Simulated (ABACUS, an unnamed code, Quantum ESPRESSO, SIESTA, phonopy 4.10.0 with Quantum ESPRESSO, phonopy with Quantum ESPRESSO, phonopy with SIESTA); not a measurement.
# KSi3 (Pm-3m): modes at Γ in several programs

Wanted: relaxed cell and Γ modes of KSi3 (Pm-3m), from more than one program.

Calculated with Quantum ESPRESSO 7.5; DFT PBE, scalar-relativistic, plane waves, PseudoDojo norm-conserving pseudopotentials (first level).

The structure was built from a prototype and need not be the compound's stable phase.

## 1. The structure

Symmetry: Pm-3m, No. 221, cubic system. Conventional cell: a = 4.825 Å, b = 4.825 Å, c = 4.825 Å, α = 90.00°, β = 90.00°, γ = 90.00°. Nearest to K lie 12 Si at 3.41 Å. Nearest to Si lie 4 K at 3.41 Å and 8 Si at 3.41 Å. Farther neighbours are not listed.

## 2. A first look

A cheap run with smearing and empty bands tells whether the crystal has a gap, which sets the smearing width and the k meshes later on.

This step: DFT PBE, scalar-relativistic, plane waves, PAW; PAW set soft_1 (unnamed code).

The input, input.yaml:

```yaml
crystal:
  lattice:
    - [4.82487091, 0.0, 0.0]
    - [0.0, 4.82487091, 0.0]
    - [0.0, 0.0, 4.82487091]
  atoms:
    - { symbol: K, position: [0.0, 0.0, 0.0] }
    - { symbol: Si, position: [0.0, 0.5, 0.5] }
    - { symbol: Si, position: [0.5, 0.0, 0.5] }
    - { symbol: Si, position: [0.5, 0.5, 0.0] }
kpoints:
  mp_grid: { grid: [4, 4, 4] }
hamiltonian:
  xc: pbe
  pseudopotentials: { kind: paw, paw: { folder: soft_1 } }
scf:
  occupations: { method: gaussian, width: 0.1 }
output:
  forces: true
  stress: true
  eigenvalues: true
```

The run is started by

```bash
$ dft run input.yaml --threads 2 --pin off --max-ram 5120MiB --backend cpu --events-out ev --progress --plain --runs-dir out
```

Numbers of over 12 decimals in the logs are rounded to 6 here.

The program printed:

```text
Engine: dft, x86_64-unknown-linux-gnu
Pseudopotentials: kind: paw
Pseudopotential: K, paw, valence charge 9, recommended cutoff 420 eV (normal), soft_1/K.paw
Pseudopotential: Si, paw, valence charge 4, recommended cutoff 420 eV (normal), soft_1/Si.paw
Functional definition: PBE
  parameter kappa = 0.804
  parameter beta = 0.066725
  exchange = pbe_x(kappa = kappa, mu = beta*pi^2/3)
  correlation = pbe_c(beta = beta)
Crystal: 4 atoms, lattice volume = 112.320 Å³
Basis set: ecut = 420 eV, 2205 PW (Γ), exchange–correlation on 72×72×72 points (8 copies of the dense FFT grid, shifted against one another)
Bands: 15, of which v1, the nominal top of the filled ones, is band 11 counted from 1 (10 counted from 0)
Symmetry: 48 space group operations
Space group: Pm-3m (ITA 221), of the structure as read, at distance tolerance 4.8e-5 Å
k-points: 10 of 64
Non-local potential: K, projectors of the file, l = 0: 3, l = 1: 2, l = 2: 2
[...]
E_smearing   = -0.022441  (= −TS)
  E_closure    = 0.000000  (closes the sum)
  Σ components = -3441.066972   (vs F -3441.066972, Δ=0.00e0)
--- Forces (eV/Å), atoms counted from 1 ---
  atom   1  K     -0.00000000    -0.00000000     0.00000000
  atom   2  Si     0.00000000     0.00000000     0.00000000
  atom   3  Si    -0.00000000    -0.00000000     0.00000000
  atom   4  Si    -0.00000000    -0.00000000    -0.00000000
  max |Σ_I F_I| component: 2.63e-31 eV/Å
--- Stress (GPa, compression-positive) ---
       -7.829469       0.000000       0.000000
       -0.000000      -7.829469      -0.000000
        0.000000      -0.000000      -7.829469
  P = ⅓ Tr σ = -7.8295 GPa (-78.295 kbar)
--- Band table (eV; the first three rows and the last of 10) ---
  k-point 0: bands = [... 7 lower, 2.4039, 2.4039, 2.4039, 5.8601, 5.8601, 5.8601, 7.1896, 8.0170]
  k-point 1: bands = [... 7 lower, 2.6058, 2.6058, 3.1994, 4.7935, 5.1358, 5.1358, 6.6581, 7.4297]
  k-point 2: bands = [... 7 lower, 2.9058, 2.9058, 4.0950, 4.4528, 4.4528, 4.5322, 5.0312, 7.1438]
  k-point 9: bands = [... 7 lower, 0.8046, 2.1399, 2.1399, 2.1399, 7.4255, 8.2157, 8.2157, 8.2157]
[key lines of the parts left out:]
SCF converged after 7 iterations
Free energy (F): -3441.066972 eV
Fermi energy:    4.239956 eV
```

The job ended after 1.3 s (2 threads of AMD EPYC 7R13 (Zen 3), shared host; peak memory 0.34 GiB).

Worked out from the results:

* pressure: -7.829 GPa
* volume per atom: 28.08 Å³
* gap on the k-mesh: 0 eV

No gap opens on this mesh, so smearing is kept; the start stands at -7.8 GPa.

## 3. The level's own cell, ABACUS PBE

A level has its own equilibrium cell, which is sought here; levels that aren't relaxed below take the first one's cell. Plane waves with PseudoDojo NC potentials: the basis doesn't move with the atoms and converges with the cutoff.

This step: DFT PBE, scalar-relativistic, plane waves, PseudoDojo norm-conserving pseudopotentials (ABACUS 3.10.1).

The input, relax.py:

```python
import os
import numpy as np
from ase.io import read, write
import re
import subprocess
from ase.calculators.calculator import Calculator, all_changes
from ase.data import atomic_masses, atomic_numbers
from ase.units import Bohr, GPa
from ase.constraints import FixSymmetry
from ase.optimize import BFGS
from ase.filters import FrechetCellFilter

INPUT = """INPUT_PARAMETERS
calculation scf
basis_type pw
dft_functional pbe
ecutwfc 77.0
pseudo_dir ../pseudo
smearing_method fd
smearing_sigma 0.00735
scf_thr 1e-10
scf_nmax 200
mixing_type broyden
mixing_beta 0.5
symmetry 1
cal_force 1
cal_stress 1
"""
KPT = "K_POINTS\n0\nGamma\n10 10 10 0 0 0\n"


class Abacus(Calculator):
    implemented_properties = ['energy', 'free_energy', 'forces', 'stress']

    def calculate(self, atoms=None, properties=None, system_changes=all_changes):
        super().calculate(atoms, properties, system_changes)
        a, d = self.atoms, self.directory
        elements = list(dict.fromkeys(a.symbols))
        stru = 'ATOMIC_SPECIES\n' + ''.join(f'{e} {atomic_masses[atomic_numbers[e]]:.4f} {e}.upf\n' for e in elements)
        stru += f'\nLATTICE_CONSTANT\n{1 / Bohr:.10f}\n\nLATTICE_VECTORS\n' + ''.join('%.10f %.10f %.10f\n' % tuple(v) for v in a.cell)
        stru += '\nATOMIC_POSITIONS\nDirect\n'
        for e in elements:
            x = a.get_scaled_positions(wrap=False)[a.symbols == e]
            stru += f'\n{e}\n0.0\n{len(x)}\n' + ''.join('%.10f %.10f %.10f 1 1 1\n' % tuple(v) for v in x)
        os.makedirs(d, exist_ok=True)
        for name, text in (('INPUT', INPUT), ('KPT', KPT), ('STRU', stru)):
            open(f'{d}/{name}', 'w').write(text)
        subprocess.run('abacus > abacus.out', shell=True, cwd=d, check=True)
        log = open(f'{d}/OUT.ABACUS/running_scf.log').read()
        if 'convergence has not been achieved' in log:
            raise RuntimeError('SCF not converged')
        rows = lambda head, n, k: np.array([l.split()[-3:] for l in log.split(head)[-1].split('\n') if len(l.split()) == k and re.search(r'\d\.\d', l)][:n], float)
        self.results['energy'] = self.results['free_energy'] = float(re.findall(r'!FINAL_ETOT_IS\s+(\S+)', log)[-1])
        self.results['forces'] = rows('TOTAL-FORCE (eV/Angstrom)', len(a), 4)
        if 'TOTAL-STRESS' in log:
            self.results['stress'] = -rows('TOTAL-STRESS (KBAR)', 3, 3).flat[[0, 4, 8, 5, 2, 1]] * 0.1 * GPa


def calculator(label):
    return Abacus(directory=label)

atoms = read('POSCAR')
atoms.set_constraint(FixSymmetry(atoms, symprec=1e-3))
atoms.calc = calculator('relax')
opt = BFGS(FrechetCellFilter(atoms), trajectory='relax.traj')
if not opt.run(fmax=0.002, steps=80):
    raise RuntimeError('relaxation not converged')
print('cell', atoms.cell.cellpar().round(4), 'volume per atom', round(atoms.get_volume() / len(atoms), 4))
```

The input, POSCAR:

```
K  Si
 1.0000000000000000
     4.8248709099999996    0.0000000000000000    0.0000000000000000
     0.0000000000000000    4.8248709099999996    0.0000000000000000
     0.0000000000000000    0.0000000000000000    4.8248709099999996
 K   Si 
   1   3
Direct
  0.0000000000000000  0.0000000000000000  0.0000000000000000
  0.0000000000000000  0.5000000000000000  0.5000000000000000
  0.5000000000000000  0.0000000000000000  0.5000000000000000
  0.5000000000000000  0.5000000000000000  0.0000000000000000
```

The run is started by

```bash
$ OMP_NUM_THREADS=2 python relax.py
```

The program printed:

```text
Info: Local MPI proc number: 1,OpenMP thread number: 2,Total thread number: 2,Local thread limit: 48
```

The run was cut off at its time limit.

The time allotted to this level ran out, so this level gives no phonons.

## 4. The level's own cell, Quantum ESPRESSO PBE

A level has its own equilibrium cell, which is sought here; levels that aren't relaxed below take the first one's cell. Plane waves with PseudoDojo NC potentials: the basis doesn't move with the atoms and converges with the cutoff.

This step: DFT PBE, scalar-relativistic, plane waves, PseudoDojo norm-conserving pseudopotentials (Quantum ESPRESSO 7.5).

The input, relax.py:

```python
import os
import numpy as np
from ase.io import read, write
from ase.calculators.espresso import Espresso, EspressoProfile
from ase.constraints import FixSymmetry
from ase.optimize import BFGS
from ase.filters import FrechetCellFilter

def calculator(label):
    return Espresso(profile=EspressoProfile(command='mpirun -n 2 pw.x -nk 2', pseudo_dir=os.path.abspath('pseudo')), directory=label,
                    pseudopotentials={'K': 'K.upf', 'Si': 'Si.upf'}, kpts=(10, 10, 10),
                    input_data=dict(ecutwfc=77.0, ecutrho=308.0, occupations='smearing', smearing='fd', degauss=0.00735, conv_thr=1e-10,
                                    mixing_beta=0.7, electron_maxstep=200, tprnfor=True, tstress=True))

atoms = read('POSCAR')
atoms.set_constraint(FixSymmetry(atoms, symprec=1e-3))
atoms.calc = calculator('relax')
opt = BFGS(FrechetCellFilter(atoms), trajectory='relax.traj')
if not opt.run(fmax=0.002, steps=80):
    raise RuntimeError('relaxation not converged')
print('cell', atoms.cell.cellpar().round(4), 'volume per atom', round(atoms.get_volume() / len(atoms), 4))
```

POSCAR is that of step 3.

The run is started by

```bash
$ python relax.py
```

The program printed:

```text
[clock times left out]
Step          Energy          fmax
BFGS:    0    -1159.159469        1.315468
BFGS:    1    -1159.232696        1.282542
BFGS:    2    -1159.877899        0.839233
BFGS:    3    -1160.199292        0.193917
BFGS:    4    -1160.212573        0.050191
BFGS:    5    -1160.213474        0.002162
BFGS:    6    -1160.213476        0.000018
cell [ 4.2932  4.2932  4.2932 90.     90.     90.    ] volume per atom 19.782
```

Step by step:

| step | energy less that of the first step (eV) | volume (Å³) |
| --- | --- | --- |
| 1 | 0.0000 | 112.32 |
| 2 | -0.0732 | 110.75 |
| 3 | -0.7184 | 95.32 |
| 4 | -1.0398 | 82.04 |
| 5 | -1.0531 | 78.43 |
| 6 | -1.0540 | 79.16 |
| 7 | -1.0540 | 79.13 |

| conventional cell, symmetrised | before | after | change |
| --- | --- | --- | --- |
| a (Å) | 4.825 | 4.293 | -11.0 % |
| b (Å) | 4.825 | 4.293 | -11.0 % |
| c (Å) | 4.825 | 4.293 | -11.0 % |
| volume (Å³/atom) | 28.08 | 19.78 | -29.6 % |

The relaxed structure:

```
CELL_PARAMETERS angstrom
4.29316 0.00000 0.00000
0.00000 4.29316 0.00000
0.00000 0.00000 4.29316
ATOMIC_POSITIONS crystal
K 0.00000 0.00000 0.00000
Si 0.00000 0.50000 0.50000
Si 0.50000 0.00000 0.50000
Si 0.50000 0.50000 0.00000
```

Worked out from the results:

```
volume per atom : 19.78 Å³
```

The cutoff is raised for this step, since the stress converges more slowly than the forces and a low one would shrink the cell.

## 5. Displaced cells, Quantum ESPRESSO PBE (own cell)

At the zone centre all cells move alike, so single atoms of the unit cell are moved, by 0.01 Å along the few directions that symmetry leaves unlike.

The input, forces.py:

```python
import os
import numpy as np
from ase.io import read, write
from ase.calculators.espresso import Espresso, EspressoProfile
from glob import glob

def calculator(label):
    return Espresso(profile=EspressoProfile(command='mpirun -n 2 pw.x -nk 2', pseudo_dir=os.path.abspath('pseudo')), directory=label,
                    pseudopotentials={'K': 'K.upf', 'Si': 'Si.upf'}, kpts=(10, 10, 10),
                    input_data=dict(ecutwfc=66.0, ecutrho=264.0, occupations='smearing', smearing='fd', degauss=0.00735, conv_thr=1e-10,
                                    mixing_beta=0.7, electron_maxstep=200, tprnfor=True, tstress=False))

forces = []
for name in sorted(glob('POSCAR-*')):
    atoms = read(name, format='vasp')
    atoms.calc = calculator(name.replace('POSCAR', 'disp'))
    forces.append(atoms.get_forces())
    print(name, 'energy', round(atoms.get_potential_energy(), 6), 'eV  largest force', round(float(abs(forces[-1]).max()), 5), 'eV/A', flush=True)
np.save('forces.npy', np.array(forces))
```

The input, POSCAR:

```
K  Si
 1.0000000000000000
     4.2931580000000018    0.0000000000000000    0.0000000000000000
     0.0000000000000000    4.2931580000000018    0.0000000000000000
     0.0000000000000000    0.0000000000000000    4.2931580000000018
 K   Si 
   1   3
Direct
  0.0000000000000000  0.0000000000000000  0.0000000000000000
  0.0000000000000000  0.5000000000000000  0.5000000000000000
  0.5000000000000000  0.0000000000000000  0.5000000000000000
  0.5000000000000000  0.5000000000000000  0.0000000000000000
```

The input, displace.py:

```python
import phonopy
from phonopy.interface.calculator import read_crystal_structure, write_supercells_with_displacements

cell, info = read_crystal_structure('POSCAR', interface_mode='vasp')
ph = phonopy.Phonopy(cell, supercell_matrix=[1, 1, 1], primitive_matrix='P')
ph.generate_displacements(distance=0.01)
write_supercells_with_displacements('vasp', ph.supercell, ph.supercells_with_displacements)
ph.save('phonopy_disp.yaml')
print(len(ph.supercells_with_displacements), 'displaced supercells of', len(ph.supercell), 'atoms')
```

The run is started by

```bash
$ python displace.py
$ python forces.py
```

The program printed:

```text
POSCAR-001 energy -1160.211849 eV  largest force 0.07046 eV/A
POSCAR-002 energy -1160.212259 eV  largest force 0.02706 eV/A
```

The largest force components lie between 0.027 and 0.070 eV/Å.

## 6. Force constants by phonopy, Quantum ESPRESSO PBE (own cell)

Forces over shifts give the constants, symmetry fills in the rest, and the drift of the forces is removed so that the acoustic modes vanish at Γ.

The input, phonons.py:

```python
import numpy as np
import phonopy

ph = phonopy.load('phonopy_disp.yaml', produce_fc=False, is_nac=False)
f = np.load('forces.npy')
ph.forces = f - f.mean(axis=1, keepdims=True)
ph.produce_force_constants()
ph.symmetrize_force_constants()
ph.run_qpoints([[0, 0, 0]])
print('THz', np.round(ph.qpoints.frequencies[0], 3))
ph.set_irreps([0, 0, 0], degeneracy_tolerance=0.05)
ph.show_irreps()
```

The run is started by

```bash
$ python phonons.py
```

The program printed:

```text
THz [-6.721 -6.721 -6.721 -0.     0.     0.     3.318  3.318  3.318  8.448
  8.448  8.448]

-------------------------------
  Irreducible representations
-------------------------------
q-point: [0. 0. 0.]
Point group: m-3m
Point group at q-point: m-3m

Original rotation matrices:

     1         2         3         4         5         6
 --------  --------  --------  --------  --------  --------
  1  0  0  -1  0  0   0 -1  0   0  1  0  -1  0  0   1  0  0
  0  1  0   0 -1  0   1  0  0  -1  0  0   0 -1  0   0  1  0
  0  0  1   0  0 -1   0  0  1   0  0 -1   0  0  1   0  0 -1

     7         8         9        10        11        12
 --------  --------  --------  --------  --------  --------
  0  1  0   0 -1  0   1  0  0  -1  0  0   0 -1  0   0  1  0
 -1  0  0   1  0  0   0 -1  0   0  1  0  -1  0  0   1  0  0
  0  0  1   0  0 -1   0  0 -1   0  0  1   0  0 -1   0  0  1

    13        14        15        16        17        18
 --------  --------  --------  --------  --------  --------
 -1  0  0   1  0  0   0  1  0   0 -1  0   0  0  1   0  0 -1
  0  1  0   0 -1  0   1  0  0  -1  0  0   1  0  0  -1  0  0
  0  0 -1   0  0  1   0  0 -1   0  0  1   0  1  0   0 -1  0

    19        20        21        22        23        24
 --------  --------  --------  --------  --------  --------
  0  0  1   0  0 -1   0  0  1   0  0 -1   0  0  1   0  0 -1
  0 -1  0   0  1  0  -1  0  0   1  0  0   0  1  0   0 -1  0
  1  0  0  -1  0  0   0 -1  0   0  1  0  -1  0  0   1  0  0

    25        26        27        28        29        30
 --------  --------  --------  --------  --------  --------
  0  0 -1   0  0  1   0  0 -1   0  0  1   0  0 -1   0  0  1
  1  0  0  -1  0  0   0 -1  0   0  1  0  -1  0  0   1  0  0
  0 -1  0   0  1  0  -1  0  0   1  0  0   0  1  0   0 -1  0

    31        32        33        34        35        36
 --------  --------  --------  --------  --------  --------
  0  0 -1   0  0  1   0  1  0   0 -1  0   1  0  0  -1  0  0
[...]
37        38        39        40        41        42
 --------  --------  --------  --------  --------  --------
[...]
43        44        45        46        47        48
 --------  --------  --------  --------  --------  --------
[...]
Transformation matrix:

 1.000  0.000  0.000
 0.000  1.000  0.000
 0.000  0.000  1.000

Rotation matrices after transformation matrix:

     E         i        C4        S4       C4^2       sgh
 --------  --------  --------  --------  --------  --------
[...]
C4        S4       C4^2       sgh       C2        sgd
 --------  --------  --------  --------  --------  --------
[...]
C4^2       sgh       C2        sgd       C3        S6
 --------  --------  --------  --------  --------  --------
[...]
C2        sgd       C3        S6        C4        S4
 --------  --------  --------  --------  --------  --------
[...]
C3        S6        C2        sgd       C3        S6
 --------  --------  --------  --------  --------  --------
[...]
C4        S4        C3        S6        C4        S4
 --------  --------  --------  --------  --------  --------
[...]
0  1  0   0 -1  0   0  0  1   0  0 -1   0  0  1   0  0 -1
  1  0  0  -1  0  0   1  0  0  -1  0  0   0 -1  0   0  1  0

    C3        S6        C2        sgd       C3        S6
 --------  --------  --------  --------  --------  --------
  0 -1  0   0  1  0  -1  0  0   1  0  0   0 -1  0   0  1  0
  0  0  1   0  0 -1   0  0  1   0  0 -1   0  0 -1   0  0  1
 -1  0  0   1  0  0   0  1  0   0 -1  0   1  0  0  -1  0  0

    C2        sgd       C3        S6        C4        S4
 --------  --------  --------  --------  --------  --------
 -1  0  0   1  0  0   0  1  0   0 -1  0   1  0  0  -1  0  0
  0  0 -1   0  0  1   0  0 -1   0  0  1   0  0 -1   0  0  1
  0 -1  0   0  1  0  -1  0  0   1  0  0   0  1  0   0 -1  0

Character table:

  1 (  -6.721): T1u
    ( 3,   0.0) ( 3, 180.0) ( 1,   0.0) ( 1, 180.0) ( 1, 180.0) ( 1,   0.0)
    ( 1,   0.0) ( 1, 180.0) ( 1, 180.0) ( 1,   0.0) ( 1, 180.0) ( 1,   0.0)
    ( 1, 180.0) ( 1,   0.0) ( 1, 180.0) ( 1,   0.0) ( 0,   0.0) ( 0,   0.0)
    ( 1, 180.0) ( 1,   0.0) ( 0,   0.0) ( 0,   0.0) ( 1,   0.0) ( 1, 180.0)
    ( 0,   0.0) ( 0,   0.0) ( 1, 180.0) ( 1,   0.0) ( 0,   0.0) ( 0,   0.0)
    ( 1,   0.0) ( 1, 180.0) ( 0,   0.0) ( 0,   0.0) ( 1,   0.0) ( 1, 180.0)
    ( 0,   0.0) ( 0,   0.0) ( 1, 180.0) ( 1,   0.0) ( 0,   0.0) ( 0,   0.0)
    ( 1, 180.0) ( 1,   0.0) ( 0,   0.0) ( 0,   0.0) ( 1,   0.0) ( 1, 180.0)

  4 (   0.000): T1u
    ( 3,   0.0) ( 3, 180.0) ( 1,   0.0) ( 1, 180.0) ( 1, 180.0) ( 1,   0.0)
    ( 1,   0.0) ( 1, 180.0) ( 1, 180.0) ( 1,   0.0) ( 1, 180.0) ( 1,   0.0)
    ( 1, 180.0) ( 1,   0.0) ( 1, 180.0) ( 1,   0.0) ( 0,   0.0) ( 0,   0.0)
    ( 1, 180.0) ( 1,   0.0) ( 0,   0.0) ( 0,   0.0) ( 1,   0.0) ( 1, 180.0)
    ( 0,   0.0) ( 0,   0.0) ( 1, 180.0) ( 1,   0.0) ( 0,   0.0) ( 0,   0.0)
    ( 1,   0.0) ( 1, 180.0) ( 0,   0.0) ( 0,   0.0) ( 1,   0.0) ( 1, 180.0)
    ( 0,   0.0) ( 0,   0.0) ( 1, 180.0) ( 1,   0.0) ( 0,   0.0) ( 0,   0.0)
    ( 1, 180.0) ( 1,   0.0) ( 0,   0.0) ( 0,   0.0) ( 1,   0.0) ( 1, 180.0)

  7 (   3.318): T2u
[...]
10 (   8.448): T1u
    ( 3,   0.0) ( 3, 180.0) ( 1,   0.0) ( 1, 180.0) ( 1, 180.0) ( 1,   0.0)
    ( 1,   0.0) ( 1, 180.0) ( 1, 180.0) ( 1,   0.0) ( 1, 180.0) ( 1,   0.0)
    ( 1, 180.0) ( 1,   0.0) ( 1, 180.0) ( 1,   0.0) ( 0,   0.0) ( 0,   0.0)
    ( 1, 180.0) ( 1,   0.0) ( 0,   0.0) ( 0,   0.0) ( 1,   0.0) ( 1, 180.0)
    ( 0,   0.0) ( 0,   0.0) ( 1, 180.0) ( 1,   0.0) ( 0,   0.0) ( 0,   0.0)
    ( 1,   0.0) ( 1, 180.0) ( 0,   0.0) ( 0,   0.0) ( 1,   0.0) ( 1, 180.0)
    ( 0,   0.0) ( 0,   0.0) ( 1, 180.0) ( 1,   0.0) ( 0,   0.0) ( 0,   0.0)
    ( 1, 180.0) ( 1,   0.0) ( 0,   0.0) ( 0,   0.0) ( 1,   0.0) ( 1, 180.0)
```

Numbers from this step:

```yaml
highest_optical_zone_centre_mode_no_lo_to_term: 281.8 cm⁻¹
lowest_optical_zone_centre_mode: -224.2 cm⁻¹
```

No LO-TO term; unit eigenvectors of the mass-weighted matrix. Modes at Γ, with each element's share of the kinetic energy (negative means imaginary):

| mode | frequency (cm⁻¹) | symmetry | K % | Si % |
| --- | --- | --- | --- | --- |
| 1 | -224.2 | T1u | 4 | 96 |
| 2 | -224.2 | T1u | 4 | 96 |
| 3 | -224.2 | T1u | 4 | 96 |
| 4 | 0.0 | T1u | 32 | 68 |
| 5 | 0.0 | T1u | 32 | 68 |
| 6 | 0.0 | T1u | 32 | 68 |
| 7 | 110.7 | T2u | 0 | 100 |
| 8 | 110.7 | T2u | 0 | 100 |
| 9 | 110.7 | T2u | 0 | 100 |
| 10 | 281.8 | T1u | 64 | 36 |
| 11 | 281.8 | T1u | 64 | 36 |
| 12 | 281.8 | T1u | 64 | 36 |

Displacements in mode 3 (-224.2 cm⁻¹), the largest set to 1:
```
K1   0.00 -0.04 -0.20
Si2 -0.01 -0.07 -0.36
Si3  0.00  0.18 -0.36
Si4  0.00 -0.07  1.00
```

Displacements in mode 11 (281.8 cm⁻¹), the largest set to 1:
```
K1   0.00  0.02  1.00
Si2  0.00 -0.01 -0.61
Si3  0.00  0.00 -0.61
Si4  0.00 -0.01 -0.17
```

The lowest optical mode at Γ is imaginary, 224i cm⁻¹.

(Part 1 of 2 ends here.)

[Host names and launcher messages were left out of these logs when they were recorded.]

[Logs are printed without paths, hosts, clocks, repeated set-up lines and the standing remarks that a program may print on its own settings, such as how far it seeks lower states.]

[Hosts, paths, dates, database ids (printed as entryN), source tags and the programs' standing remarks are cut or masked in the printed files.]
